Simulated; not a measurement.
# N on Mo(110): change of the work function, part 2 of 5

Wanted: Δφ(θ) for N/Mo(110), starting from the longbridge site.

Plane-wave DFT, PBE, built-in PAW (the session's first sound run).

So far, work function, upper face (eV): step 2 (the clean slab) 4.60.

**3. The covered slab, k-mesh 6×6×1, coverage 0.25 ML**

System of this step: Mo16N (N/Mo(110)). The cell holds 17 atoms: 16 Mo and 1 N. Cell: a = 5.456 Å, b = 5.456 Å, c = 26.230 Å, α = 90.0°, β = 90.0°, γ = 70.5°. Vacuum lies along c.

The clean slab as it ended is repeated in the plane and the adsorbate is set on one face; the cell's size fixes the coverage, and the k-mesh shrinks with it to keep the sampling density about even. Adsorbate and upper layers relax, since the dipole depends on the height.

Input file input.yaml:

```yaml
crystal:
  lattice:
    - [4.4547727214, -3.15, 0.0]
    - [4.4547727214, 3.15, 0.0]
    - [0.0, 0.0, 26.2299792417]
  atoms:
    - { symbol: Mo, position: [0.0, 0.0, 0.3431188381] }
    - { symbol: Mo, position: [0.25, 0.25, 0.4280364181] }
    - { symbol: Mo, position: [0.0, 0.0, 0.5138016312] }
    - { symbol: Mo, position: [0.25, 0.25, 0.5956221963] }
    - { symbol: Mo, position: [0.0, 0.5, 0.3431188381] }
    - { symbol: Mo, position: [0.25, 0.75, 0.4280364181] }
    - { symbol: Mo, position: [0.0, 0.5, 0.5138016312] }
    - { symbol: Mo, position: [0.25, 0.75, 0.5956221963] }
    - { symbol: Mo, position: [0.5, 0.0, 0.3431188381] }
    - { symbol: Mo, position: [0.75, 0.25, 0.4280364181] }
    - { symbol: Mo, position: [0.5, 0.0, 0.5138016312] }
    - { symbol: Mo, position: [0.75, 0.25, 0.5956221963] }
    - { symbol: Mo, position: [0.5, 0.5, 0.3431188381] }
    - { symbol: Mo, position: [0.75, 0.75, 0.4280364181] }
    - { symbol: Mo, position: [0.5, 0.5, 0.5138016312] }
    - { symbol: Mo, position: [0.75, 0.75, 0.5956221963] }
    - { symbol: "N", position: [0.0, 0.0, 0.6568811619] }
kpoints:
  mp_grid: { grid: [6, 6, 1] }
hamiltonian:
  xc: pbe
scf:
  occupations: { method: fermi_dirac, width: 0.1 }
  convergence: { dr2_threshold: 1.0e-08 }
efield:
  axis: 3
  dipole_correction: true
  ramp_position: 0.97
  ramp_width: 0.06
relax:
  f_tol: 0.02
  max_steps: 60
  constraints: [{ sites: [0, 1, 4, 5, 8, 9, 12, 13] }]
output:
  bader: true
  dos: { projected: true, e_range: [-8, 4] }
  write_potential: true
  write_density: true
  volumetric_format: npy
  elf: true
```

Command:

```bash
> dft run input.yaml --threads 4 --pin off --max-ram 6144MiB --backend cpu --events-out ev --progress --plain --runs-dir out
```

Numbers of over 12 decimals in the logs are rounded to 6 here.

The log of the run:

```text
[...]
Crystal: 17 atoms, lattice volume = 736.146 Å³
Basis set: ecut = 420 eV, 14399 PW (Γ), exchange–correlation on 80×80×360 points (8 copies of the dense FFT grid, shifted against one another)
Bands: 138, of which v1, the nominal top of the filled ones, is band 115 counted from 1 (114 counted from 0)
Symmetry: 4 space group operations
[...]
k-points: 13 of 36
[...]
SCF iter   1: F=—  HF=-79670.849583 eV  |F-HF|=—  |Δ(HF+E_count)|=         —  Δρ=4.30e-3  dr2=2.88e-1  ethr=1.77e-3  p=-0.105 e·Å  D=-2.57e-2 V/Å  ΔV_dip=0.67 eV  dr2_dipole=2.74e-2  V_vac-E_F(+/−)=5.51/4.83 eV  ⟨swp⟩=9.5  Hψ=8972  notcnv=0
[...]
SCF iter  10: F=-79670.834087 eV  HF=-79670.834087 eV  |F-HF|=9.17e-9  |Δ(HF+E_count)|=   1.66e-8  Δρ=6.00e-7  dr2=5.07e-9  ethr=4.37e-12  p=-0.178 e·Å  D=-4.38e-2 V/Å  ΔV_dip=1.15 eV  dr2_dipole=4.18e-12  V_vac-E_F(+/−)=5.79/4.64 eV  ⟨swp⟩=8.2  Hψ=13664  notcnv=0
SCF 1 converged in 10 iterations: F = -79670.834087 eV  dr2 = 5.07e-9
[...]
relax step   1: F+E_penalty+E_count = -79670.83408661 eV  Δ(F+E_penalty+E_count) = +0.000e0 eV  max|allowed force component| = 5.036e0 eV/Å  Δτ_max = 0.0000 Å  (10 SCF iters, accepted)
[...]
SCF iter  10: F=-79671.962787 eV  HF=-79671.962787 eV  |F-HF|=1.20e-8  |Δ(HF+E_count)|=   2.97e-8  Δρ=5.65e-7  dr2=3.00e-9  ethr=4.37e-12  p=-0.115 e·Å  D=-2.83e-2 V/Å  ΔV_dip=0.74 eV  dr2_dipole=2.97e-11  V_vac-E_F(+/−)=5.37/4.63 eV  ⟨swp⟩=11.6  Hψ=13814  notcnv=0
SCF 2 converged in 10 iterations: F = -79671.962787 eV  dr2 = 3.00e-9
relax step   2: F+E_penalty+E_count = -79671.96278670 eV  Δ(F+E_penalty+E_count) = -1.129e0 eV  max|allowed force component| = 3.131e0 eV/Å  Δτ_max = 0.1947 Å  (10 SCF iters, accepted)
SCF iter   1: F=—  HF=-79672.399294 eV  |F-HF|=—  |Δ(HF+E_count)|=         —  Δρ=6.10e-3  dr2=3.46e-1  ethr=1.71e-3  p=-0.115 e·Å  D=-2.83e-2 V/Å  ΔV_dip=0.74 eV  dr2_dipole=1.66e-2  V_vac-E_F(+/−)=5.38/4.63 eV  ⟨swp⟩=5.0  Hψ=3928  notcnv=0
[...]
SCF iter  10: F=-79672.323376 eV  HF=-79672.323376 eV  |F-HF|=1.20e-8  |Δ(HF+E_count)|=   2.80e-8  Δρ=5.25e-7  dr2=3.11e-9  ethr=4.37e-12  p=-0.059 e·Å  D=-1.45e-2 V/Å  ΔV_dip=0.38 eV  dr2_dipole=1.40e-11  V_vac-E_F(+/−)=5.00/4.62 eV  ⟨swp⟩=11.1  Hψ=13287  notcnv=0
SCF 3 converged in 10 iterations: F = -79672.323376 eV  dr2 = 3.11e-9
relax step   3: F+E_penalty+E_count = -79672.32337632 eV  Δ(F+E_penalty+E_count) = -3.606e-1 eV  max|allowed force component| = 8.120e-1 eV/Å  Δτ_max = 0.1948 Å  (10 SCF iters, accepted)
[...]
relax step   4: F+E_penalty+E_count = -79672.35173074 eV  Δ(F+E_penalty+E_count) = -2.835e-2 eV  max|allowed force component| = 5.120e-1 eV/Å  Δτ_max = 0.1072 Å  (9 SCF iters, accepted)
[...]
relax step   5: F+E_penalty+E_count = -79672.37243245 eV  Δ(F+E_penalty+E_count) = -2.070e-2 eV  max|allowed force component| = 4.711e-2 eV/Å  Δτ_max = 0.0395 Å  (9 SCF iters, accepted)
SCF iter   1: F=—  HF=-79672.372595 eV  |F-HF|=—  |Δ(HF+E_count)|=         —  Δρ=3.27e-4  dr2=1.43e-3  ethr=3.85e-6  p=-0.051 e·Å  D=-1.26e-2 V/Å  ΔV_dip=0.33 eV  dr2_dipole=5.56e-5  V_vac-E_F(+/−)=4.95/4.62 eV  ⟨swp⟩=2.0  Hψ=2873  notcnv=0
[...]
SCF iter   7: F=-79672.372734 eV  HF=-79672.372734 eV  |F-HF|=1.09e-8  |Δ(HF+E_count)|=   5.37e-8  Δρ=5.71e-7  dr2=4.62e-9  ethr=4.37e-12  p=-0.051 e·Å  D=-1.25e-2 V/Å  ΔV_dip=0.33 eV  dr2_dipole=5.15e-10  V_vac-E_F(+/−)=4.95/4.62 eV  ⟨swp⟩=8.9  Hψ=13889  notcnv=0
SCF 6 converged in 7 iterations: F = -79672.372734 eV  dr2 = 4.62e-9
relax step   6: F+E_penalty+E_count = -79672.37273366 eV  Δ(F+E_penalty+E_count) = -3.012e-4 eV  max|allowed force component| = 9.373e-3 eV/Å  Δτ_max = 0.0050 Å  (7 SCF iters, accepted)
NSCF: frozen V_eff on 13 k-points
[...]
SCF converged after 7 iterations
Free energy (F): -79672.372734 eV
[...]
Internal energy: -79671.973528 eV  (E = F + TS)
E sigma→0 (E₀):  -79672.173131 eV
Entropy (-TS):   -0.399206 eV (-23.483 meV/atom)
Fermi energy:    4.217387 eV
Dipole field:    D = -0.012507 V/Å  (p = -0.050880 e·Å, saw-weighted, corrected)
Work function:   Φ+ = 4.9480 eV   Φ− = 4.6199 eV
[...]
--- Forces (eV/Å), atoms counted from 1 ---
  atom   1  Mo     0.00000000     0.00000000     0.33821907
  atom   2  Mo    -0.14499645     0.00000000    -0.70889842
  atom   3  Mo     0.00000000     0.00000000     0.00606483
  atom   4  Mo     0.00374172     0.00000000     0.00139394
  atom   5  Mo     0.00000000     0.00000000     0.66678626
  atom   6  Mo    -0.00000000    -0.11096407    -0.36515988
  atom   7  Mo    -0.00000000     0.00000000    -0.00770184
  atom   8  Mo    -0.00000000    -0.00937337    -0.00180236
  atom   9  Mo     0.00000000     0.00000000     0.66678626
  atom  10  Mo    -0.00000000     0.11096407    -0.36515988
  atom  11  Mo     0.00000000     0.00000000    -0.00770184
  atom  12  Mo     0.00000000     0.00937337    -0.00180236
  atom  13  Mo     0.00000000     0.00000000     0.48283156
  atom  14  Mo     0.14499645     0.00000000    -0.70889842
  atom  15  Mo     0.00000000     0.00000000     0.00634514
  atom  16  Mo    -0.00374172     0.00000000     0.00139394
  atom  17  N     -0.00000000     0.00000000    -0.00271941
  max |Σ_I F_I| component: 2.34e-5 eV/Å
--- Band table (eV; the first three rows and the last of 13) ---
  k-point 0: bands = [... 111 lower, 4.8506, 5.0163, 5.1194, 5.1490, 5.1901, 5.3831, 5.4761, 5.4821, ... 19 higher]
  k-point 1: bands = [... 111 lower, 4.4881, 4.6810, 4.7933, 4.8728, 5.0475, 5.1407, 5.1927, 5.2569, ... 19 higher]
  k-point 2: bands = [... 111 lower, 3.7709, 3.8885, 3.9712, 4.4575, 4.4963, 4.6600, 4.7952, 5.0142, ... 19 higher]
  k-point 12: bands = [... 111 lower, 3.4816, 3.5040, 3.5061, 3.5151, 3.5738, 3.7608, 3.9103, 4.0505, ... 19 higher]
--- Relaxed structure (6 steps of the walk, 6 accepted, 0 SCFs on fresh bases) ---
  F+E_penalty+E_count = -79672.37273366 eV   max|allowed force component| = 9.373e-3 eV/Å
  atoms:
    - { symbol: Mo, position: [0.0, 0.0, 0.343119] }
    - { symbol: Mo, position: [0.250000, 0.250000, 0.4280364181] }
    - { symbol: Mo, position: [-3.3519034305694323e-19, -3.3519034305694323e-19, 0.513118] }
    - { symbol: Mo, position: [0.251528, 0.251528, 0.596802] }
    - { symbol: Mo, position: [0.0, 0.500000, 0.343119] }
    - { symbol: Mo, position: [0.25, 0.750000, 0.4280364181] }
    - { symbol: Mo, position: [0.0, 0.500000, 0.515269] }
    - { symbol: Mo, position: [0.254729, 0.745271, 0.598135] }
    - { symbol: Mo, position: [0.500000, 0.0, 0.343119] }
    - { symbol: Mo, position: [0.750000, 0.25, 0.4280364181] }
    - { symbol: Mo, position: [0.500000, 0.0, 0.515269] }
    - { symbol: Mo, position: [0.745271, 0.254729, 0.598135] }
    - { symbol: Mo, position: [0.500000, 0.500000, 0.343119] }
    - { symbol: Mo, position: [0.750000, 0.750000, 0.4280364181] }
    - { symbol: Mo, position: [0.500000, 0.500000, 0.511703] }
    - { symbol: Mo, position: [0.748472, 0.748472, 0.596802] }
    - { symbol: N, position: [-8.567506199974437e-18, -8.567506199974437e-18, 0.639406] }
--- Bader charges: 17 sites ---
  site symbol  charge [e]  shift [e]
     0     Mo     -0.0651     0.0000
     1     Mo      0.0568     0.0000
     2     Mo      0.0370     0.0000
     3     Mo      0.1155     0.0001
     4     Mo     -0.0532     0.0000
     5     Mo      0.0531     0.0000
     6     Mo      0.0830     0.0000
     7     Mo      0.4053     0.0015
     8     Mo     -0.0532     0.0000
     9     Mo      0.0531     0.0000
    10     Mo      0.0830     0.0000
    11     Mo      0.4053     0.0015
    12     Mo     -0.0582     0.0000
    13     Mo      0.0568     0.0000
    14     Mo     -0.0091     0.0000
    15     Mo      0.1155     0.0001
    16      N     -1.2257     0.0028
  estimated error of the sums over rays = 1.2e-3 e
```

Elapsed: 5 min, on 4 threads of Arm Neoverse V2, shared host; peak memory 2.9 GiB.

This run has no spin polarisation although its electron count is odd.

The steps of the relaxation:

| step | energy less that of the first step (eV) | largest force component (eV/Å) |
| --- | --- | --- |
| 1 | 0.0000 | 5.0358 |
| 2 | -1.1287 | 3.1305 |
| 3 | -1.4893 | 0.8120 |
| 4 | -1.5176 | 0.5120 |
| 5 | -1.5383 | 0.0471 |
| 6 | -1.5386 | 0.0094 |

The run keeps the 4 symmetry operations that it works with, so distortions that break them were not tested.

The atoms that moved most (Å):

| atom | dx | dy | dz | length |
| --- | --- | --- | --- | --- |
| N17 | 0.000 | 0.000 | -0.458 | 0.458 |
| Mo12 | 0.000 | 0.030 | 0.066 | 0.072 |
| Mo8 | 0.000 | -0.030 | 0.066 | 0.072 |
| Mo15 | 0.000 | 0.000 | -0.055 | 0.055 |
| Mo11 | 0.000 | 0.000 | 0.038 | 0.038 |
| Mo7 | 0.000 | 0.000 | 0.038 | 0.038 |
| Mo16 | -0.014 | 0.000 | 0.031 | 0.034 |
| Mo4 | 0.014 | 0.000 | 0.031 | 0.034 |

The relaxed structure:

```xyz
17
Lattice="4.4548 -3.1500 0.0000 4.4548 3.1500 0.0000 0.0000 0.0000 26.2300" Properties=species:S:1:pos:R:3
Mo    0.0000    0.0000    9.0000
Mo    2.2274    0.0000   11.2274
Mo    0.0000    0.0000   13.4591
Mo    2.2410    0.0000   15.6541
Mo    2.2274    1.5750    9.0000
Mo    4.4548    1.5750   11.2274
Mo    2.2274    1.5750   13.5155
Mo    4.4548    1.5452   15.6891
Mo    2.2274   -1.5750    9.0000
Mo    4.4548   -1.5750   11.2274
Mo    2.2274   -1.5750   13.5155
Mo    4.4548   -1.5452   15.6891
Mo    4.4548    0.0000    9.0000
Mo    6.6822    0.0000   11.2274
Mo    4.4548    0.0000   13.4220
Mo    6.6685    0.0000   15.6541
N     0.0000    0.0000   16.7716
```

This step gave:

- energy at zero smearing: -79672.1731 eV
- work function, upper face: 4.948 eV
- work function, lower face: 4.620 eV
- dipole along the normal: -0.05088 e·Å
- step between the vacuum levels: 0.3281 eV

Running mean over 2.227 Å of the planar mean; the ramp of the sawtooth is left out. Electron's electrostatic potential energy less the Fermi level against z:

| z (Å) | electron's electrostatic potential energy less the Fermi level (eV) |
| --- | --- |
| 3.5 | 4.62 |
| 4.0 | 4.62 |
| 4.5 | 4.62 |
| 5.0 | 4.61 |
| 5.5 | 4.58 |
| 6.0 | 4.48 |
| 6.5 | 4.16 |
| 7.0 | 3.15 |
| 7.5 | -0.184 |
| 8.0 | -6.02 |
| 8.5 | -10.8 |
| 9.0 | -12.4 |
| 9.5 | -12.6 |
| 10.0 | -12.7 |
| 10.5 | -12.8 |
| 11.0 | -12.8 |
| 11.5 | -12.8 |
| 12.0 | -12.7 |
| 12.5 | -12.6 |
| 13.0 | -12.7 |
| 13.5 | -12.9 |
| 14.0 | -13.0 |
| 14.5 | -13.2 |
| 15.0 | -13.1 |
| 15.5 | -13.1 |
| 16.0 | -12.7 |
| 16.5 | -9.09 |
| 17.0 | -3.03 |
| 17.5 | 1.62 |
| 18.0 | 3.79 |
| 18.5 | 4.68 |
| 19.0 | 4.89 |
| 19.5 | 4.93 |
| 20.0 | 4.94 |
| 20.5 | 4.95 |
| 21.0 | 4.95 |
| 21.5 | 4.95 |
| 22.0 | 4.95 |
| 22.5 | 4.95 |
| 23.0 | 4.95 |

The density of states has structure finer than the step of the table below, so its rows give means over 0.25 eV, whole bins alone (the curve runs from -8 to 1.56 eV). Peaks (eV: height): -2.950: 27.7, -2.710: 37.9, -2.260: 28.8, -1.860: 28.5, -1.620: 27.2, 1.110: 29.0, 1.440: 28.3.

The density of states by energy, zero at the Fermi level; means over each step:

energy (eV), density of states (states/eV a cell) and a bar:
```
    -7.00        0.0 
    -6.75        0.1 
    -6.50        0.9 #
    -6.25        1.0 #
    -6.00        1.2 #
    -5.75        1.5 ##
    -5.50        3.8 ####
    -5.25        6.9 ########
    -5.00       10.6 ############
    -4.75       17.6 ####################
    -4.50       19.5 #######################
    -4.25       17.6 ####################
    -4.00       17.4 ####################
    -3.75       23.2 ###########################
    -3.50       18.2 #####################
    -3.25       18.6 ######################
    -3.00       23.1 ###########################
    -2.75       25.7 ##############################
    -2.50       19.5 #######################
    -2.25       20.6 ########################
    -2.00       21.4 #########################
    -1.75       22.7 ##########################
    -1.50       22.7 ##########################
    -1.25       20.4 ########################
    -1.00       16.5 ###################
    -0.75       14.6 #################
    -0.50       11.5 #############
    -0.25       10.7 ############
     0.00       11.9 ##############
     0.25       16.4 ###################
     0.50       18.8 ######################
     0.75       20.1 #######################
     1.00       24.1 ############################
     1.25       25.3 #############################
```

Projected DOS per atom over height of the atomic layer and energy from the Fermi level. Layers: Mo4 Mo4 Mo4 Mo4 N from below.

Ten even steps from '_' (0.00 states/eV) to '@' (2.32 states/eV), each cell a mean:
```
********..
++**++++__
**======__
==::::--__
==....::__
++::::==::
##----**::
**==++**::
**==++++::
**++++++..
++####--..
==++++==..
++**++==::
::****--==
..++++==@@
__....::**
______..::
__________
__________
__________
__________
__________
```
Columns: height of the atomic layer (Å) from 9 to 16.8 (not evenly spaced); rows upwards: energy from the Fermi level (eV) from -7.96 to 1.54.

Valence density in the ca plane at fractional y = 0.000, with atoms of Mo and N within 0.2 Å of it. It is the smooth field of the valence electrons, not physical close to the nuclei.

Ten even steps from '0' (0.0 e/Å³) to '9' (6.5 e/Å³), each cell a mean:
```
27983000000015995100002442000000000000000000
13431000000002442000001111000000000000000000
00110000000000110000000000000000000000000000
00000000000000000000000000000000000000000000
00110000000000110000000000000000000000000000
13541000000002452000000000000000000000000000
27983000000014996100000000000000000000000000
38994000000015997200000000000000000000000000
15762000000003674100000000000000000000000000
01220000000001221000000000000000000000000000
00000000000000000000000000000000000000000000
00000000000000000000000000000000000000000000
01220000000001221000000110000000000000000000
15762000000014773100001331000000000000000000
38994000000016996100002553000000000000000000
```
Columns run along c (16.0 Å, from fractional 0.31 to 0.92 of the cell), rows up along a (5.5 Å). Atoms in or near the plane, at fractional coordinates: Mo at (0.34, 0.00), Mo at (0.51, 0.00), Mo at (0.34, 0.50), Mo at (0.52, 0.50), N at (0.64, 0.00).

ELF in the ca plane at fractional y = 0.000, with atoms of Mo and N within 0.2 Å of it. It is the smooth field of the valence electrons, not physical close to the nuclei.

Ten even steps from '0' (0.00) to '9' (0.83), each cell a mean:
```
68786344344348778433358669974100000000000000
36874344334425785233237999852100000000000000
33433443334533432343224677531000000000000000
44333543334553333453333333210000000000000000
33433443334433443344333321100000000000000000
37874344334424785234334432100000000000000000
68687344344337778434444442100000000000000000
78577345445348658534444542100000000000000000
58885344334336887334334432100000000000000000
25653343334423563244334331100000000000000000
33333443334543333444333332100000000000000000
33333443334543333443323455320000000000000000
25653343334423663243225898742000000000000000
58885344334337887333248889963100000000000000
78477345445358558433368339974100000000000000
```
Columns run along c (16.0 Å, from fractional 0.31 to 0.92 of the cell), rows up along a (5.5 Å). Atoms in or near the plane, at fractional coordinates: Mo at (0.34, 0.00), Mo at (0.51, 0.00), Mo at (0.34, 0.50), Mo at (0.52, 0.50), N at (0.64, 0.00).

Electrostatic potential energy in the ca plane at fractional y = 0.000, with atoms of Mo and N within 0.2 Å of it. With pseudopotentials it is smooth inside the atoms' cores, unlike the true potential.

Values in eV, 8 rows by 16 columns, each cell a mean:
```
-41 -36   3   4 -13 -55  -8   3 -25  -3   9   9   9   9   9   9
 -3  -2   4   2   3  -6   3   2   4   8   9   9   9   9   9   9
-11  -9   4   2   1 -17   0   2   5   8   9   9   9   9   9   9
-49 -44   3   4 -14 -65 -14   4   6   8   9   9   9   9   9   9
-41 -36   3   4 -10 -55 -10   4   6   8   9   9   9   9   9   9
 -3  -2   4   2   3  -6   3   2   5   8   9   9   9   9   9   9
-11  -9   3   2   0 -17   1   2   1   7   9   9   9   9   9   9
-49 -44   3   4 -17 -64 -11   4 -37  -8   9   9   9   9   9   9
```
Columns run along c (16.0 Å, from fractional 0.31 to 0.92 of the cell; values clipped at the 3rd and 97th percentile), rows up along a (5.5 Å). Atoms in or near the plane, at fractional coordinates: Mo at (0.34, 0.00), Mo at (0.51, 0.00), Mo at (0.34, 0.50), Mo at (0.52, 0.50), N at (0.64, 0.00).

The relaxation took 6 steps and lowered the energy by 1.5 eV; the largest force on the free atoms ends at 0.0094 eV/Å.

By hand: a sheet of dipoles makes a step −p/(ε₀A) in the electron's potential. With e/ε₀ = 180.95 V·Å, p = -0.05088 e·Å and A = 28.07 Å², that is −180.95 × (-0.05088) / 28.07 = +0.328 eV, and the two vacuum levels of the run differ by +0.328 eV.

The covered face has 4.95 eV, +0.35 eV against the clean one; the bare back face has moved by -0.08 eV, a measure of how thin the slab is.

[end of part 2 of 5]

[Logs are printed without paths, hosts, clocks, repeated set-up lines and the standing remarks that a program may print on its own settings, such as how far it seeks lower states.]

[Hosts, paths, dates, database ids (printed as entryN), source tags and the programs' standing remarks are cut or masked in the printed files.]

[Maps of the electrostatic potential energy from the program leave out the sawtooth potential of an applied field or a dipole correction, so their vacuum need not be flat; planar profiles and work functions include it.]

[The density of states shown here was stored with 400 of the rows of the run's finer table, so its peaks can read low, often by over a quarter, or be missed, and its means over a window can be off by a tenth or more.]
